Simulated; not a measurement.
# Simulated STM of Al(331)

What would an STM show on Al(331) at several biases?

Program: an electronic-structure code. Level of theory: plane-wave DFT, PBE, built-in PAW, in the first sound run; inputs show where later runs differ. Results are calculated unless marked as measured.

## (1) The structure

The cell holds 10 atoms: 10 Al. Cell: a = 2.864 Å, b = 6.404 Å, c = 25.362 Å, α = 90.0°, β = 90.0°, γ = 102.9°. Vacuum lies along c.

## (2) Relaxing the slab

The structure is relaxed first, because levels and dipoles at a surface follow the positions of the outer atoms.

input.yaml

```yaml
crystal:
  lattice:
    - [2.86378246, 0.0, 0.0]
    - [-1.43189123, 6.24146918, 0.0]
    - [0.0, 0.0, 25.3622034996]
  atoms:
    - { symbol: Al, position: [0.05263158, 0.10526316, 0.3351443813] }
    - { symbol: Al, position: [0.73684211, 0.47368421, 0.3717789632] }
    - { symbol: Al, position: [0.42105263, 0.84210526, 0.4084135452] }
    - { symbol: Al, position: [0.10526316, 0.21052632, 0.4450481271] }
    - { symbol: Al, position: [0.78947368, 0.57894737, 0.481682709] }
    - { symbol: Al, position: [0.47368421, 0.94736842, 0.518317291] }
    - { symbol: Al, position: [0.15789474, 0.31578947, 0.5549518729] }
    - { symbol: Al, position: [0.84210526, 0.68421053, 0.5915864548] }
    - { symbol: Al, position: [0.52631579, 0.05263158, 0.6282210368] }
    - { symbol: Al, position: [0.21052632, 0.42105263, 0.6648556187] }
kpoints:
  mp_grid: { grid: [10, 5, 1] }
hamiltonian:
  xc: pbe
scf:
  occupations: { method: fermi_dirac, width: 0.1 }
  convergence: { dr2_threshold: 1.0e-08 }
efield:
  axis: 3
  dipole_correction: true
  ramp_position: 0.97
  ramp_width: 0.06
relax:
  f_tol: 0.015
  max_steps: 90
  constraints: [{ sites: [0, 1, 2] }]
output:
  write_potential: true
  write_density: true
  volumetric_format: npy
```

Launch:

```bash
$ dft run input.yaml --threads 2 --pin off --max-ram 3072MiB --backend cpu --events-out ev --progress --plain --runs-dir out
```

Numbers of over 12 decimals in the logs are rounded to 6 here.

The program printed:

```text
Warning: crystal.symmetry: narrowed to the stabiliser of the k-point mesh — unitary ops 2 → 1; excluded 1 operation that carries a point of the 10×5×1 mesh (shift [0, 0, 0]) off the mesh (the run samples exactly the mesh kpoints.mp_grid names, as under crystal.symmetry.detect: false, and its converged state has the mesh's symmetry, not the crystal's; ε∞, the Born charges and the force constants of a linear response (`dielectric:` by the response, `phonons.method: dfpt`) are averaged over those of the crystal's operations that the state keeps within a tolerance, where `mesh_tensors`, `unaveraged_element` or `gamma_mean_max_change_ev_ang2` stands beside them; [rest of the remark cut]
Engine: dft, x86_64-unknown-linux-gnu
Pseudopotentials: kind: paw
Pseudopotential: Al, paw, valence charge 3, recommended cutoff 420 eV (normal), Al.paw
Functional definition: PBE
  parameter kappa = 0.804
  parameter beta = 0.066725
  exchange = pbe_x(kappa = kappa, mu = beta*pi^2/3)
  correlation = pbe_c(beta = beta)
Crystal: 10 atoms, lattice volume = 453.329 Å³
Basis set: ecut = 420 eV, 8849 PW (Γ), exchange–correlation on 40×90×360 points (8 copies of the dense FFT grid, shifted against one another)
Bands: 25, of which v1, the nominal top of the filled ones, is band 15 counted from 1 (14 counted from 0)
Symmetry: 1 space group operations
k-points: 26 of 50 (time reversal used)
Non-local potential: Al, projectors of the file, l = 0: 2, l = 1: 2, l = 2: 1
PAW form: soft (Blöchl's): semilocal exchange-correlation on the pseudo side does not see the compensation charge
PAW one-centre angular grid: Al, 110 points (default); XC on 64 Gauss nodes
Initial density: superposition of atomic densities (neutral atoms: chi_scale 0, normalization atom), corrected by the library's trained network
Initial wavefunctions: pseudopotential atomic-orbital guess
Functional: x = pbe(κ = 0.804, μ = 0.219515), c = pbe(β = 0.066725)
SCF iter   1: F=—  HF=-5372.894169 eV  |F-HF|=—  |Δ(HF+E_count)|=         —  Δρ=1.12e-3  dr2=2.10e-2  ethr=1.77e-3  p=0.000 e·Å  D=2.37e-14 V/Å  ΔV_dip=-0.00 eV  dr2_dipole=5.16e-8  V_vac-E_F(+/−)=3.95/3.95 eV  ⟨swp⟩=11.8  Hψ=4820  notcnv=0  defer=1
efield: sawtooth ramp at fractional position 0.9700 (set: `efield.ramp_position`, or a place that a band, a saddle search or an elastic batch's reference lends), width 0.0600; the density the first Hamiltonian is built on has a dipole p = 0.000 e·Å; the dipole correction subtracts the counter field D = 2.37e-14 V/Å, which shifts the + side's vacuum level by -0.00 eV against the − side's; the planar-averaged density in the ramp window peaks in size at 7.9e-6 e/Å³
preconditioner: auto → LDOS  [metal: Δε(μ)=0.044 eV  Ē_g=6.205 eV  σ=0.100 eV  W_gap=0.11  n_scr=36 (ndim 8)  ℏωp=9.6 eV  f_vac=0.509  D(μ)=4.36/eV (n_scr^D=24)  β→1.0]
SCF iter   2: F=—  HF=-5372.894494 eV  |F-HF|=—  |Δ(HF+E_count)|=   3.25e-4  Δρ=2.69e-4  dr2=5.99e-4  ethr=7.00e-5  p=0.000 e·Å  D=1.05e-7 V/Å  ΔV_dip=-0.00 eV  dr2_dipole=1.71e-7  V_vac-E_F(+/−)=4.00/4.00 eV  ⟨swp⟩=3.0  Hψ=1343  notcnv=0  defer=11
SCF iter   3: F=—  HF=-5372.894688 eV  |F-HF|=—  |Δ(HF+E_count)|=   1.94e-4  Δρ=8.20e-5  dr2=1.26e-4  ethr=2.00e-6  p=0.000 e·Å  D=3.02e-6 V/Å  ΔV_dip=-0.00 eV  dr2_dipole=7.24e-9  V_vac-E_F(+/−)=4.00/4.00 eV  ⟨swp⟩=2.3  Hψ=1087  notcnv=0  defer=11
SCF iter   4: F=—  HF=-5372.894690 eV  |F-HF|=—  |Δ(HF+E_count)|=   2.71e-6  Δρ=2.22e-5  dr2=8.22e-6  ethr=4.20e-7  p=-0.000 e·Å  D=-3.55e-8 V/Å  ΔV_dip=0.00 eV  dr2_dipole=1.42e-9  V_vac-E_F(+/−)=4.00/4.00 eV  ⟨swp⟩=2.5  Hψ=1001  notcnv=0  defer=11
SCF iter   5: F=—  HF=-5372.894689 eV  |F-HF|=—  |Δ(HF+E_count)|=   8.72e-7  Δρ=5.64e-6  dr2=2.89e-7  ethr=2.74e-8  p=0.000 e·Å  D=2.89e-7 V/Å  ΔV_dip=-0.00 eV  dr2_dipole=6.83e-10  V_vac-E_F(+/−)=4.00/4.00 eV  ⟨swp⟩=2.6  Hψ=1106  notcnv=0  defer=12
SCF iter   6: F=—  HF=-5372.894690 eV  |F-HF|=—  |Δ(HF+E_count)|=   3.18e-7  Δρ=1.30e-6  dr2=1.61e-8  ethr=9.64e-10  p=-0.000 e·Å  D=-1.83e-7 V/Å  ΔV_dip=0.00 eV  dr2_dipole=1.78e-11  V_vac-E_F(+/−)=4.00/4.00 eV  ⟨swp⟩=2.7  Hψ=1222  notcnv=0  defer=12
SCF iter   7: F=-5372.894690 eV  HF=-5372.894690 eV  |F-HF|=3.13e-9  |Δ(HF+E_count)|=   2.99e-8  Δρ=3.30e-7  dr2=1.14e-9  ethr=3.33e-11  p=-0.000 e·Å  D=-6.45e-8 V/Å  ΔV_dip=0.00 eV  dr2_dipole=2.85e-12  V_vac-E_F(+/−)=4.00/4.00 eV  ⟨swp⟩=10.1  Hψ=4275  notcnv=0
SCF 1 converged in 7 iterations: F = -5372.894690 eV  dr2 = 1.14e-9
  greatest PAW one-centre occupation: 0.483 electrons in one spin orbital (limit 2), on the Al atom at site 9 (counted from 0), in its partial waves of l = 0
relax step   1: F+E_penalty+E_count = -5372.89468977 eV  Δ(F+E_penalty+E_count) = +0.000e0 eV  max|allowed force component| = 2.690e-1 eV/Å  Δτ_max = 0.0000 Å  (7 SCF iters, accepted)
Initial density: handed on by an earlier stage of this run
Initial wavefunctions: those handed on with the density
iter 1 solved again at ethr=8.51e-5 eV; its pass at ethr=3.10e-3 eV (dr2=2.55e-2 eV) is discarded
SCF iter   1: F=—  HF=-5372.930040 eV  |F-HF|=—  |Δ(HF+E_count)|=         —  Δρ=1.22e-3  dr2=4.05e-2  ethr=8.51e-5  p=-0.000 e·Å  D=-6.37e-8 V/Å  ΔV_dip=0.00 eV  dr2_dipole=6.81e-3  V_vac-E_F(+/−)=4.01/4.01 eV  ⟨swp⟩=2.5  Hψ=3063  notcnv=0  defer=12
efield: sawtooth ramp at fractional position 0.9700 (set: `efield.ramp_position`, or a place that a band, a saddle search or an elastic batch's reference lends), width 0.0600; the density the first Hamiltonian is built on has a dipole p = -0.000 e·Å; the dipole correction subtracts the counter field D = -6.37e-8 V/Å, which shifts the + side's vacuum level by +0.00 eV against the − side's; the planar-averaged density in the ramp window peaks in size at 9.4e-8 e/Å³
eigensolver tolerance schedule calibrated: the retry pair's looser diagonalisation under-reported the residual by θ = 0.37 (0.24/decade); ethr = c·dr2/N_el runs at the constant in force after the calibration composes with the one it found (an armed cap, an earlier calibration), c = 1.8e-2
preconditioner: auto → LDOS  [metal: Δε(μ)=0.011 eV  Ē_g=6.227 eV  σ=0.100 eV  W_gap=0.03  n_scr=36 (ndim 8)  ℏωp=9.6 eV  f_vac=0.513  D(μ)=4.33/eV (n_scr^D=24)  β→1.0]
SCF iter   2: F=—  HF=-5372.925546 eV  |F-HF|=—  |Δ(HF+E_count)|=   4.49e-3  Δρ=4.89e-4  dr2=2.76e-3  ethr=2.41e-5  p=0.003 e·Å  D=1.05e-3 V/Å  ΔV_dip=-0.03 eV  dr2_dipole=1.34e-5  V_vac-E_F(+/−)=3.99/4.01 eV  ⟨swp⟩=2.3  Hψ=1082  notcnv=0  defer=12
[...]
preconditioner: auto → LDOS  [metal: Δε(μ)=0.013 eV  Ē_g=6.220 eV  σ=0.100 eV  W_gap=0.03  n_scr=36 (ndim 8)  ℏωp=9.6 eV  f_vac=0.512  D(μ)=4.30/eV (n_scr^D=24)  β→1.0]
SCF iter   2: F=—  HF=-5372.927478 eV  |F-HF|=—  |Δ(HF+E_count)|=   5.26e-4  Δρ=1.43e-4  dr2=2.86e-4  ethr=1.05e-5  p=0.001 e·Å  D=5.53e-4 V/Å  ΔV_dip=-0.01 eV  dr2_dipole=4.32e-7  V_vac-E_F(+/−)=4.00/4.01 eV  ⟨swp⟩=2.7  Hψ=1224  notcnv=0  defer=12
SCF iter   3: F=—  HF=-5372.927484 eV  |F-HF|=—  |Δ(HF+E_count)|=   5.89e-6  Δρ=3.40e-5  dr2=2.30e-5  ethr=9.55e-7  p=0.002 e·Å  D=7.17e-4 V/Å  ΔV_dip=-0.02 eV  dr2_dipole=9.02e-7  V_vac-E_F(+/−)=4.00/4.01 eV  ⟨swp⟩=2.5  Hψ=1059  notcnv=0  defer=12
SCF iter   4: F=—  HF=-5372.927562 eV  |F-HF|=—  |Δ(HF+E_count)|=   7.83e-5  Δρ=7.19e-6  dr2=7.86e-7  ethr=7.67e-8  p=0.002 e·Å  D=7.24e-4 V/Å  ΔV_dip=-0.02 eV  dr2_dipole=3.97e-8  V_vac-E_F(+/−)=4.00/4.01 eV  ⟨swp⟩=2.5  Hψ=1090  notcnv=0  defer=12
SCF iter   5: F=—  HF=-5372.927551 eV  |F-HF|=—  |Δ(HF+E_count)|=   1.14e-5  Δρ=1.83e-6  dr2=3.54e-8  ethr=2.62e-9  p=0.002 e·Å  D=7.48e-4 V/Å  ΔV_dip=-0.02 eV  dr2_dipole=4.16e-9  V_vac-E_F(+/−)=3.99/4.01 eV  ⟨swp⟩=2.6  Hψ=1152  notcnv=0  defer=12
SCF iter   6: F=-5372.927551 eV  HF=-5372.927551 eV  |F-HF|=7.12e-9  |Δ(HF+E_count)|=   4.35e-8  Δρ=5.64e-7  dr2=3.72e-9  ethr=3.33e-11  p=0.002 e·Å  D=7.58e-4 V/Å  ΔV_dip=-0.02 eV  dr2_dipole=2.51e-11  V_vac-E_F(+/−)=3.99/4.01 eV  ⟨swp⟩=9.9  Hψ=4294  notcnv=0
SCF 3 converged in 6 iterations: F = -5372.927551 eV  dr2 = 3.72e-9
relax step   3: F+E_penalty+E_count = -5372.92755099 eV  Δ(F+E_penalty+E_count) = -2.043e-3 eV  max|allowed force component| = 1.924e-2 eV/Å  Δτ_max = 0.0338 Å  (6 SCF iters, accepted)
SCF iter   1: F=—  HF=-5372.927632 eV  |F-HF|=—  |Δ(HF+E_count)|=         —  Δρ=1.09e-4  dr2=2.19e-4  ethr=9.02e-6  p=0.002 e·Å  D=7.58e-4 V/Å  ΔV_dip=-0.02 eV  dr2_dipole=3.37e-5  V_vac-E_F(+/−)=3.99/4.01 eV  ⟨swp⟩=2.0  Hψ=1690  notcnv=0  defer=12
efield: sawtooth ramp at fractional position 0.9700 (set: `efield.ramp_position`, or a place that a band, a saddle search or an elastic batch's reference lends), width 0.0600; the density the first Hamiltonian is built on has a dipole p = 0.002 e·Å; the dipole correction subtracts the counter field D = 7.58e-4 V/Å, which shifts the + side's vacuum level by -0.02 eV against the − side's; the planar-averaged density in the ramp window peaks in size at 6.9e-8 e/Å³
preconditioner: auto → LDOS  [metal: Δε(μ)=0.016 eV  Ē_g=6.222 eV  σ=0.100 eV  W_gap=0.04  n_scr=36 (ndim 8)  ℏωp=9.6 eV  f_vac=0.512  D(μ)=4.30/eV (n_scr^D=24)  β→1.0]
SCF iter   2: F=—  HF=-5372.927599 eV  |F-HF|=—  |Δ(HF+E_count)|=   3.34e-5  Δρ=3.40e-5  dr2=1.39e-5  ethr=7.31e-7  p=0.002 e·Å  D=7.25e-4 V/Å  ΔV_dip=-0.02 eV  dr2_dipole=6.72e-7  V_vac-E_F(+/−)=3.99/4.01 eV  ⟨swp⟩=2.4  Hψ=1146  notcnv=0  defer=12
SCF iter   3: F=—  HF=-5372.927676 eV  |F-HF|=—  |Δ(HF+E_count)|=   7.68e-5  Δρ=8.64e-6  dr2=1.40e-6  ethr=4.65e-8  p=0.002 e·Å  D=6.92e-4 V/Å  ΔV_dip=-0.02 eV  dr2_dipole=1.37e-8  V_vac-E_F(+/−)=3.99/4.01 eV  ⟨swp⟩=2.2  Hψ=1049  notcnv=0  defer=12
SCF iter   4: F=—  HF=-5372.927665 eV  |F-HF|=—  |Δ(HF+E_count)|=   1.04e-5  Δρ=1.87e-6  dr2=4.27e-8  ethr=4.68e-9  p=0.002 e·Å  D=6.97e-4 V/Å  ΔV_dip=-0.02 eV  dr2_dipole=5.26e-10  V_vac-E_F(+/−)=3.99/4.01 eV  ⟨swp⟩=2.3  Hψ=1044  notcnv=0  defer=12
SCF iter   5: F=-5372.927665 eV  HF=-5372.927665 eV  |F-HF|=6.38e-9  |Δ(HF+E_count)|=   5.80e-8  Δρ=4.38e-7  dr2=2.02e-9  ethr=3.33e-11  p=0.002 e·Å  D=6.96e-4 V/Å  ΔV_dip=-0.02 eV  dr2_dipole=1.70e-13  V_vac-E_F(+/−)=3.99/4.01 eV  ⟨swp⟩=9.9  Hψ=4289  notcnv=0
SCF 4 converged in 5 iterations: F = -5372.927665 eV  dr2 = 2.02e-9
relax step   4: F+E_penalty+E_count = -5372.92766529 eV  Δ(F+E_penalty+E_count) = -1.143e-4 eV  max|allowed force component| = 2.969e-3 eV/Å  Δτ_max = 0.0080 Å  (5 SCF iters, accepted)
NSCF: frozen V_eff on 26 k-points
the band table was solved once a step of the walk had ended and its energy, with any forces and stress, was formed, with the checks that follow a solve (4924 applications of the Hamiltonian). They found nothing against the state; the energy, forces and stress were not computed again (output.eigenvalues in the input reference)
WARN: The input density's exchange-correlation potential varies sharply where the density is thin. Do not read a vacuum level from v_tot or v_xc, or from such a field of the output density. On a cell that repeats whose density bears no net charge and no dipole along the vacuum's axis use v_es (v_loc + v_h of the components); under efield.dipole_correction with no amplitude use v_es + v_field, which holds any external [...]
SCF converged after 5 iterations
Free energy (F): -5372.927665 eV
Harris-Foulkes:  -5372.927665 eV  (|F-HF|=6.38e-9)
Internal energy: -5372.784198 eV  (E = F + TS)
E sigma→0 (E₀):  -5372.855932 eV
Entropy (-TS):   -0.143468 eV (-14.347 meV/atom)
Fermi energy:    0.413174 eV
Dipole field:    D = 0.000697 V/Å  (p = 0.001746 e·Å, saw-weighted, corrected)
Work function:   Φ+ = 3.9946 eV   Φ− = 4.0122 eV
Levels:          The Fermi level and band energies are counted from a zero that moves with the ramp; work functions are not
--- Per-component energies (eV) ---
  E_band       = -112.532911
  E_kinetic    = 216.668498
  E_local      = -7523.023296  (includes V_loc(G=0)·N_el)
  E_nonlocal   = 104.680065
  E_hartree    = 3703.184682
  E_xc         = -390.912187
  E_vxc        = -280.886501  (∫ρ·V_xc dr)
  E_paw        = -4672.990901  (= ΣΔE_a)
  E_vpaw       = -36.340133  (= ΣTr[D̂ρ^β])
  E_aug_tail   = -0.000021  (compensation charges beyond the density's cutoff)
  E_efield     = 0.000001  (sawtooth field / dipole correction)
  E_vefield    = 0.000061  (∫n·V_field dr)
  E_ewald      = 3189.608962
  E_smearing   = -0.143468  (= −TS)
  E_closure    = 0.000000  (closes the sum)
  Σ components = -5372.927665   (vs F -5372.927665, Δ=0.00e0)
--- Forces (eV/Å), atoms counted from 1 ---
  atom   1  Al    -0.00141949     0.10212371     0.21362915
  atom   2  Al    -0.00102431     0.05161221     0.05882576
  atom   3  Al     0.00208351    -0.15174352    -0.27197176
  atom   4  Al     0.00004860     0.00020318     0.00195045
  atom   5  Al    -0.00000141    -0.00029353    -0.00069663
  atom   6  Al     0.00008142     0.00025408    -0.00296892
  atom   7  Al     0.00002026     0.00115648    -0.00038983
  atom   8  Al     0.00014489    -0.00115504     0.00001306
  atom   9  Al     0.00000762    -0.00199318    -0.00019595
  atom  10  Al     0.00005865    -0.00016727     0.00180766
  max |Σ_I F_I| component: 2.99e-6 eV/Å
--- Band table (eV; the first three rows and the last of 26) ---
  k-point 0: bands = [... 11 lower, -1.7029, -1.6523, -0.6149, 0.9213, 1.0013, 1.6828, 3.4044, 3.4424, ... 6 higher]
  k-point 1: bands = [... 11 lower, -2.0853, -1.0622, -0.2699, 0.4181, 1.2453, 1.8127, 2.2838, 2.5869, ... 6 higher]
  k-point 2: bands = [... 11 lower, -1.5286, -0.8862, -0.1908, 0.0306, 0.3568, 0.7303, 1.9269, 2.3149, ... 6 higher]
  k-point 25: bands = [... 11 lower, -1.2631, -1.0615, -0.5658, -0.3198, 0.0649, 0.6251, 0.6981, 1.1286, ... 6 higher]
--- Relaxed structure (4 steps of the walk, 4 accepted, 0 SCFs on fresh bases) ---
  F+E_penalty+E_count = -5372.92766529 eV   max|allowed force component| = 2.969e-3 eV/Å
  atoms:
    - { symbol: Al, position: [0.05263158, 0.10526316, 0.3351443813] }
    - { symbol: Al, position: [0.736842, 0.47368421, 0.3717789632] }
    - { symbol: Al, position: [0.421053, 0.842105, 0.4084135452] }
    - { symbol: Al, position: [0.105389, 0.210735, 0.444539] }
    - { symbol: Al, position: [0.792069, 0.580704, 0.483003] }
    - { symbol: Al, position: [0.473891, 0.947827, 0.517744] }
    - { symbol: Al, position: [0.161263, 0.319106, 0.554107] }
    - { symbol: Al, position: [0.846601, 0.690147, 0.595591] }
    - { symbol: Al, position: [0.528354, 0.052044, 0.626940] }
    - { symbol: Al, position: [0.206689, 0.408471, 0.661609] }
```

It took 37 s on 2 threads of Intel Xeon 6975P-C (Granite Rapids), shared host; peak memory 0.7 GiB; 71 s of CPU time.

The steps of the relaxation:

```
step  energy less that of the first step (eV)  largest force component (eV/Å)
   1                                   0.0000                          0.2690
   2                                  -0.0308                          0.0589
   3                                  -0.0329                          0.0192
   4                                  -0.0330                          0.0030
```

The atoms that moved most (Å):

```
atom     dx      dy      dz  length
Al10  0.007  -0.079  -0.082   0.114
 Al8  0.004   0.037   0.102   0.108
 Al5  0.005   0.011   0.033   0.036
 Al9  0.007  -0.004  -0.032   0.033
 Al7  0.005   0.021  -0.021   0.030
 Al6  0.000   0.003  -0.015   0.015
 Al4  0.000   0.001  -0.013   0.013
```

Numbers from this step:

```
energy at zero smearing   : -5372.8559 eV
work function, upper face : 3.995 eV
dipole along the normal   : 0.001746 e·Å
```

The relaxation took 4 steps and lowered the energy by 0.033 eV; the largest force on the free atoms ends at 0.0030 eV/Å.

The work function of the upper face is 3.99 eV.

(Continued in part 2 of 3.)

[Logs are printed without paths, hosts, clocks, repeated set-up lines and the standing remarks that a program may print on its own settings, such as how far it seeks lower states.]

[Hosts, paths, dates, database ids (printed as entryN), source tags and the programs' standing remarks are cut or masked in the printed files.]
